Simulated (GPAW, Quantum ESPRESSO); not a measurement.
# Core-hole calculation of the Sn K edge in SnO2 (Cassiterite, P4_2/mnm), part 4 of 5

Aim: the Sn K edge of SnO2 (Cassiterite, P4_2/mnm) by two routes, a Lanczos recursion (XSpectra) and a sum over empty bands (GPAW), to see which features are robust.

Quantum ESPRESSO 7.5 and GPAW 26.7.0; core-hole supercells, plane-wave PAW PBE.

So far. Step 10 (Ground state of the crystal (GPAW)): The mesh shows a gap of 1.28 eV, so the hole is first treated in a charged cell, without the excited electron. Step 11 (Spectrum without a core hole, Sn atom 1 (GPAW)): Main maxima below 30 eV (height): 10.8 eV (1.55). 

## Step 13: Spectrum with FCH, Sn atom 1 (GPAW)

Level of this step: X-ray absorption from dipole matrix elements to empty bands, plane-wave PAW PBE (GPAW).

The holes are 5.7 Å apart. The excited electron is left out and a uniform background balances the charge. After the field has converged, empty bands are computed with the density fixed and the dipole matrix elements are summed.

Input file xas.py:

```python
import numpy as np
from ase import Atoms
from ase.parallel import parprint, paropen
from gpaw import GPAW, PW, FermiDirac, Mixer, MixerDif, setup_paths
from gpaw.test import gen
setup_paths.insert(0, '.')
gen('Sn', name='fch1s', xcname='PBE', corehole=(1, 0, 1), write_xml=True)
from gpaw.mpi import world
world.barrier()

atoms = Atoms('Sn4O8',
    cell=[[4.738, 0, 3.1865],
     [0, 4.738, 3.1865],
     [0, -4.738, 3.1865]],
    scaled_positions=[[0.5, 0.25, 0.75],
     [0.5, 0.75, 0.25],
     [0, 0, 0],
     [0, 0.5, 0.5],
     [0.8071, 0.9429, 0.75],
     [0.8071, 0.4429, 0.25],
     [0.6929, 0, 0.3071],
     [0.6929, 0.5, 0.8071],
     [0.1929, 0.5571, 0.75],
     [0.1929, 0.0571, 0.25],
     [0.3071, 0, 0.6929],
     [0.3071, 0.5, 0.1929]],
    pbc=True)
atoms.calc = calc = GPAW(legacy_gpaw=True, mode=PW(500, force_complex_dtype=True), xc='PBE', setups={0: 'fch1s'},
    kpts={'size': (4, 4, 4), 'gamma': True}, occupations=FermiDirac(0.02),
    charge=0, mixer=Mixer(0.1, 5, 50), maxiter=150,
    convergence={'density': 0.0001, 'eigenstates': 1e-6}, txt='scf.txt')
energy = atoms.get_potential_energy() + calc.get_reference_energy()
ef = calc.get_fermi_level()
out = dict(energy=energy, fermi=ef, forces=atoms.get_forces().tolist())
parprint(f'all-electron energy {energy:.4f} eV, Fermi level {ef:.4f} eV')
ev = np.array([[calc.get_eigenvalues(k, s) for k in range(len(calc.get_ibz_k_points()))] for s in range(calc.get_number_of_spins())])
out['homo'], out['lumo'], out['counts'] = ev[ev < ef].max(), ev[ev > ef].min(), sorted(set((ev < ef).sum((0, 2)).tolist()))
out['filled'] = (ev[:, 0] < ef).sum(1).tolist()

from ase.units import Ha
from gpaw.xas import dipole_matrix_elements
nb = int(calc.get_number_of_electrons() / 2) + 88
top, nb = nb, nb + 8 + nb // 12
nscf = calc.fixed_density(kpts={'size': (5, 5, 5), 'gamma': True}, nbands=nb,
    convergence={'bands': top, 'eigenstates': 5e-3}, maxiter=60, txt='nscf.txt')
cell = atoms.cell.array
ops = [cell.T @ U.T @ np.linalg.inv(cell.T) for U in nscf.wfs.kd.symmetry.op_scc]
filled = [52]  # bands filled in the ground state, by spin
E = np.arange(-6, 34, 0.1)
fwhm = np.interp(E, [4, 25], [8.49, 8.49])
Y, X, zero, highest = 0, 0, 1e9, 1e9
for spin in range(nscf.get_number_of_spins()):
    wfs = nscf.wfs
    mine = wfs.bd.get_slice()  # this rank's bands
    A = dipole_matrix_elements(wfs.setups[0])
    eps = np.zeros((wfs.kd.nibzkpts, nb))
    d = np.zeros((3, A.shape[1], wfs.kd.nibzkpts, nb), complex)
    for kpt in wfs.kpt_u:
        if kpt.s == spin and 0 in kpt.P_ani:
            eps[kpt.k, mine] = kpt.eps_n * Ha
            d[:, :, kpt.k, mine] = (kpt.weight * wfs.nspins / 2) ** 0.5 * np.inner(A, kpt.P_ani[0])
    world.sum(eps)
    world.sum(d)
    T = np.einsum('amkn,bmkn->abkn', d, d.conj()).real
    T = sum(np.einsum('ai,ijkn,bj->abkn', R, T, R) for R in ops) / len(ops)
    empty = np.ones_like(eps, bool) & (np.arange(nb) >= filled[spin])
    zero, highest = min(zero, eps[empty].min()), min(highest, eps[:, top - 1].min())
    lines = [(eps, T, empty)] if spin == 0 else lines + [(eps, T, empty)]
for eps, T, empty in lines:
    f = np.einsum('aakn->akn', T).reshape(3, -1)
    x = eps.ravel() - zero
    w = np.interp(x, E, fwhm) / 2.35482
    g = np.exp(-0.5 * ((E[:, None] - x) / w) ** 2) / (w * (2 * np.pi) ** 0.5)
    Y = Y + (f * empty.ravel()) @ g.T
    X = X + (f * ~empty.ravel()) @ g.T
out.update(E=E.round(2).tolist(), xas=Y.tolist(), xes=X.tolist(), zero=zero, valid=highest - zero, nk=len(eps), nb=nb)
for i in range(0, len(E), 10):
    parprint(f'{E[i]:7.2f}', *(f'{v:10.3e}' for v in Y[:, i]))
import json
with paropen('out.json', 'w') as f:
    json.dump(out, f)
```

On the command line:

```
> OMP_NUM_THREADS=1 mpirun -n 4 gpaw python xas.py
```

Numbers of over 12 decimals in the logs are rounded to 6 here.

What it wrote:

```text
Input parameters:
  convergence: {density: 0.0001,
                eigenstates: 1e-06}
  kpts: {gamma: True,
         size: (4, 4, 4)}
  maxiter: 150
  mixer: {backend: pulay,
          beta: 0.1,
          method: separate,
          nmaxold: 5,
          weight: 50}
  mode: {ecut: 500.0,
         force_complex_dtype: True,
         name: pw}
  occupations: {fixmagmom: False,
                name: fermi-dirac,
                width: 0.02}
  setups: {0: fch1s}
  xc: PBE

Initialize ...

[... PAW data sets ...]

Reference energy: -659070.018538  # eV

Spin-paired calculation

[... convergence settings ...]
Symmetries present (total): 4
  [... symmetry matrices ...]

64 k-points: 4 x 4 x 4 Monkhorst-Pack grid + [1/8,1/8,1/8]
18 k-points in the irreducible part of the Brillouin zone
       k-points in crystal coordinates                weights
   0:     0.00000000    0.00000000    0.00000000          1/64
   1:     0.25000000   -0.25000000   -0.25000000          2/64
   2:     0.25000000   -0.25000000    0.25000000          2/64
   3:     0.25000000    0.00000000    0.00000000          4/64
   4:     0.25000000    0.00000000    0.25000000          4/64
   5:     0.25000000    0.25000000   -0.25000000          2/64
   6:     0.25000000    0.25000000    0.00000000          4/64
   7:     0.25000000    0.25000000    0.25000000          2/64
   8:     0.50000000    0.00000000    0.00000000          2/64
   9:     0.50000000    0.00000000    0.25000000          8/64
          ...
  17:     0.50000000    0.50000000    0.50000000          1/64

Wave functions: Plane wave expansion
  Cutoff energy: 500.000 eV
  Number of coefficients (min, max): 3606, 3657
  Pulay-stress correction: 0.000000 eV/Ang^3 (de/decut=0.000000)
  Using FFTW library
  Wavefunction extrapolation:
    Improved wavefunction reuse through dual PAW basis

Occupation numbers: Fermi-Dirac:
  width: 0.0200  # eV

Eigensolver
   Davidson(niter=2)

Densities:
  Coarse grid: 30*30*30 grid
  Fine grid: 60*60*60 grid
  Total Charge: 1.000000

Density mixing:
  Method: separate
  Backend: pulay
  Linear mixing parameter: 0.1
  old densities: 5
  Width of damping distribution: 1.1
  Damping of long wavelength oscillations: 50

[... Hamiltonian set-up ...]
Number of atoms: 12
Number of atomic orbitals: 68
Number of bands in calculation: 67
Number of valence electrons: 104
Bands to converge: occupied

... initialized

Initializing position-dependent things.

Density initialized from atomic densities
Creating initial wave functions:
  67 bands from LCAO basis set

                   O

                On
                   O
           O  O
         Sn  Sn
                O
           O
           O
         Sn

Atomic positions and initial magnetic moments

Positions:
   0 Sn     2.369000   -2.369000    4.779750    ( 0.0000,  0.0000,  0.0000)
   1 Sn     2.369000    2.369000    4.779750    ( 0.0000,  0.0000,  0.0000)
   2 Sn     0.000000    0.000000    0.000000    ( 0.0000,  0.0000,  0.0000)
   3 Sn     0.000000    0.000000    3.186500    ( 0.0000,  0.0000,  0.0000)
   4 O      3.824040    0.913960    7.966250    ( 0.0000,  0.0000,  0.0000)
   5 O      3.824040    0.913960    4.779750    ( 0.0000,  0.0000,  0.0000)
   6 O      3.282960   -1.455040    3.186500    ( 0.0000,  0.0000,  0.0000)
   7 O      3.282960   -1.455040    6.373000    ( 0.0000,  0.0000,  0.0000)
   8 O      0.913960   -0.913960    4.779750    ( 0.0000,  0.0000,  0.0000)
   9 O      0.913960   -0.913960    1.593250    ( 0.0000,  0.0000,  0.0000)
  10 O      1.455040   -3.282960    3.186500    ( 0.0000,  0.0000,  0.0000)
  11 O      1.455040    1.455040    3.186500    ( 0.0000,  0.0000,  0.0000)

Unit cell:
           periodic     x           y           z      points  spacing
  1. axis:    yes    4.738000    0.000000    3.186500    30     0.1579
  2. axis:    yes    0.000000    4.738000    3.186500    30     0.1539
  3. axis:    yes    0.000000   -4.738000    3.186500    30     0.1539

  Lengths:   5.709853   5.709853   5.709853
  Angles:  112.155089  71.853814  71.853814

Effective grid spacing dv^(1/3) = 0.1743

iter:   1  -101.749524
iter:   2   -96.098079   -0.74  -0.90
iter:   3   -90.241843   -0.47  -1.01
iter:   4   -90.427911   -1.34  -1.39
iter:   5   -90.201107   -2.14  -1.66
iter:   6   -90.183221   -2.68  -2.29
iter:   7   -90.172558c  -3.60  -2.45
iter:   8   -90.171030c  -3.84  -2.74
iter:   9   -90.170819c  -4.56  -2.99
iter:  10   -90.170538c  -5.19  -3.17
iter:  11   -90.170533c  -5.59  -3.61
iter:  12   -90.170522c  -6.82c -3.81
iter:  13   -90.170512c  -6.90c -3.88
iter:  14   -90.170510c  -7.49c -4.21c

Converged after 14 iterations.

Dipole moment: (0.000000, -0.620686, 0.129395) |e|*Ang

Energy contributions relative to reference atoms: (reference = -659070.018538)

Kinetic:        +84.520689
Potential:      -86.092660
External:        +0.000000
XC:             -87.506585
Entropy (-ST):   -0.000000
Local:           -1.091955
SIC:             +0.000000
--------------------------
Free energy:    -90.170510
Extrapolated:   -90.170510

Showing only first 2 kpts
 Kpt  Band  Eigenvalues  Occupancy
  0    50      5.57095    2.00000
  0    51      6.19087    2.00000
  0    52      6.74750    0.00000
  0    53     10.24636    0.00000

  1    50      5.44013    2.00000
  1    51      5.56127    2.00000
  1    52      9.92241    0.00000
[...]
Fermi level: 6.46919

Gap: 0.557 eV
Transition (v -> c):
  (s=0, k=0, n=51, [0.00, 0.00, 0.00]) -> (s=0, k=0, n=52, [0.00, 0.00, 0.00])
No difference between direct/indirect transitions

Forces in eV/Ang:
  0 Sn    0.00000    0.00000    0.00000
  1 Sn    0.00000    0.00000    0.00000
  2 Sn    0.00000    0.00000    1.09814
  3 Sn   -0.00000    0.00000   -1.09814
  4 O    -0.96966    0.96966   -0.00000
  5 O    -0.24242    0.24242    0.00000
  6 O    -0.49644   -0.49644    1.22501
  7 O    -0.49644   -0.49644   -1.22501
  8 O     0.96966   -0.96966   -0.00000
  9 O     0.24242   -0.24242    0.00000
 10 O     0.49644    0.49644    1.22501
 11 O     0.49644    0.49644   -1.22501
Scalar-relativistic atomic PBE calculation for Sn (Tin, Z=50)
Core hole in 1s state (1s occupation: 1.0)
750 radial gridpoints.
|------------------------------------------------|
|------------------------------------------------|
[... the atom generator's iteration count ...]

Energy contributions:
-------------------------
Kinetic:    +5281.675748
XC:          -147.974817
Potential: -10231.240618
-------------------------
Total:      -5097.539687

state      eigenvalue         ekin         rmax
-----------------------------------------------
1s^1.0 : -1089.511244  1370.813946        0.019
2s^2.0 :  -167.522797   290.736371        0.105
2p^6.0 :  -152.186234   277.695114        0.083
3s^2.0 :   -33.123201    83.706648        0.302
3p^6.0 :   -27.850321    78.230950        0.294
3d^10.0:   -19.321163    71.607933        0.244
4s^2.0 :    -5.701183    22.788827        0.728
4p^6.0 :    -4.049662    19.597950        0.763
4d^10.0:    -1.553351    13.583625        0.846
5s^2.0 :    -0.750245     3.448212        1.888
5p^2.0 :    -0.441742     2.221010        2.253
-----------------------------------------------
(units: Bohr and Hartree)

Generating PAW setup
Kinetic energy of the core from tauc = 5267.495323050761
Cutoffs:
rc(s)=2.270
rc(p)=2.400
rc(d)=2.240
rc(vbar)=2.250
rc(comp)=2.260
rc(nct)=2.400

Kinetic energy of the core states: 5134.501051
Charge: 1.0
Core electrons: 35.0
Valence electrons: 14.0
Pseudo-core charge: 0.217867
Shape function alpha=1.958
Pseudo-electron charge 6.326416
state    eigenvalue         norm
--------------------------------
5s(2) :    -0.750245     1.220169
*s    :     0.249755
5p(2) :    -0.441742     1.046906
*p    :     0.558258
4d(10):    -1.553351     0.157440
*d    :    -0.553351
--------------------------------

Diagonalizing with gridspacing h=0.050

state   all-electron     PAW
-------------------------------
5s:      -0.750245    -0.750982
5p:      -0.441742    -0.443059
4d:      -1.553351    -1.554089
*f:                   -0.026881
-------------------------------
all-electron energy -659160.1890 eV, Fermi level 6.4692 eV
[...]
31.00  1.026e-08  1.026e-08  8.206e-09
  32.00  9.619e-09  9.619e-09  7.646e-09
  33.00  9.163e-09  9.163e-09  7.277e-09
```

The Sn K spectrum, Sn atom 1, full core hole (charged cell) (energy from the lowest empty level; intensity scaled to a mean of 1 over the first 20 eV; polarised curves are means over the symmetry-equivalent atoms):

| E (eV) | isotropic | ε ⊥ c | ε ∥ c |
| --- | --- | --- | --- |
| -2.0 | 0.07 | 0.08 | 0.05 |
| -1.4 | 0.10 | 0.12 | 0.07 |
| -0.8 | 0.14 | 0.16 | 0.09 |
| -0.2 | 0.19 | 0.22 | 0.13 |
| 0.4 | 0.25 | 0.29 | 0.17 |
| 1.0 | 0.33 | 0.38 | 0.23 |
| 1.6 | 0.42 | 0.48 | 0.30 |
| 2.2 | 0.53 | 0.60 | 0.39 |
| 2.8 | 0.65 | 0.73 | 0.49 |
| 3.4 | 0.78 | 0.86 | 0.60 |
| 4.0 | 0.91 | 1.00 | 0.73 |
| 4.6 | 1.05 | 1.13 | 0.87 |
| 5.2 | 1.18 | 1.26 | 1.02 |
| 5.8 | 1.30 | 1.37 | 1.16 |
| 6.4 | 1.40 | 1.45 | 1.30 |
| 7.0 | 1.49 | 1.52 | 1.43 |
| 7.6 | 1.55 | 1.55 | 1.54 |
| 8.2 | 1.58 | 1.56 | 1.62 |
| 8.8 | 1.58 | 1.54 | 1.67 |
| 9.4 | 1.56 | 1.50 | 1.70 |
| 10.0 | 1.52 | 1.44 | 1.69 |
| 10.6 | 1.46 | 1.36 | 1.65 |
| 11.2 | 1.38 | 1.27 | 1.59 |
| 11.8 | 1.29 | 1.19 | 1.51 |
| 12.4 | 1.20 | 1.10 | 1.41 |
| 13.0 | 1.11 | 1.02 | 1.31 |
| 13.6 | 1.03 | 0.94 | 1.20 |
| 14.2 | 0.95 | 0.88 | 1.10 |
| 14.8 | 0.88 | 0.82 | 1.01 |
| 15.4 | 0.82 | 0.77 | 0.92 |
| 16.0 | 0.77 | 0.73 | 0.85 |
| 16.6 | 0.73 | 0.70 | 0.80 |
| 17.2 | 0.70 | 0.68 | 0.75 |
| 17.8 | 0.67 | 0.66 | 0.71 |
| 18.4 | 0.65 | 0.64 | 0.68 |
| 19.0 | 0.64 | 0.62 | 0.66 |
| 19.6 | 0.62 | 0.61 | 0.64 |
| 20.2 | 0.61 | 0.60 | 0.63 |
| 20.8 | 0.61 | 0.60 | 0.62 |
| 21.4 | 0.60 | 0.60 | 0.61 |
| 22.0 | 0.59 | 0.59 | 0.60 |
| 22.6 | 0.59 | 0.59 | 0.59 |
| 23.2 | 0.59 | 0.60 | 0.58 |
| 23.8 | 0.59 | 0.60 | 0.57 |
| 24.4 | 0.59 | 0.60 | 0.56 |
| 25.0 | 0.59 | 0.60 | 0.55 |
| 25.6 | 0.58 | 0.60 | 0.54 |
| 26.2 | 0.57 | 0.60 | 0.53 |
| 26.8 | 0.57 | 0.59 | 0.51 |
| 27.4 | 0.55 | 0.58 | 0.50 |
| 28.0 | 0.54 | 0.57 | 0.48 |
| 28.6 | 0.52 | 0.55 | 0.46 |
| 29.2 | 0.50 | 0.53 | 0.44 |
| 29.8 | 0.48 | 0.51 | 0.42 |
| 30.4 | 0.46 | 0.49 | 0.40 |
| 31.0 | 0.44 | 0.47 | 0.38 |
| 31.6 | 0.42 | 0.45 | 0.36 |

Main maxima below 29 eV (height): 8.6 eV (1.59). 

(Part 4 of 5 ends here.)

[Banner, clock and machine lines of the logs are left out without a mark of their own.]

[Logs are printed without paths, hosts, clocks, repeated set-up lines and the standing remarks that a program may print on its own settings, such as how far it seeks lower states.]

[Hosts, paths, dates, database ids (printed as entryN), source tags and the programs' standing remarks are cut or masked in the printed files.]

[Lists of maxima count a maximum above −3 eV only where it reaches 4 % of the highest in the window and stands out from its surroundings by 2 % of it (1.5 % where it reaches 55 %); shoulders and weaker maxima are passed over, and of the rest the first, up to two pre-edge ones and the few strongest are named.]
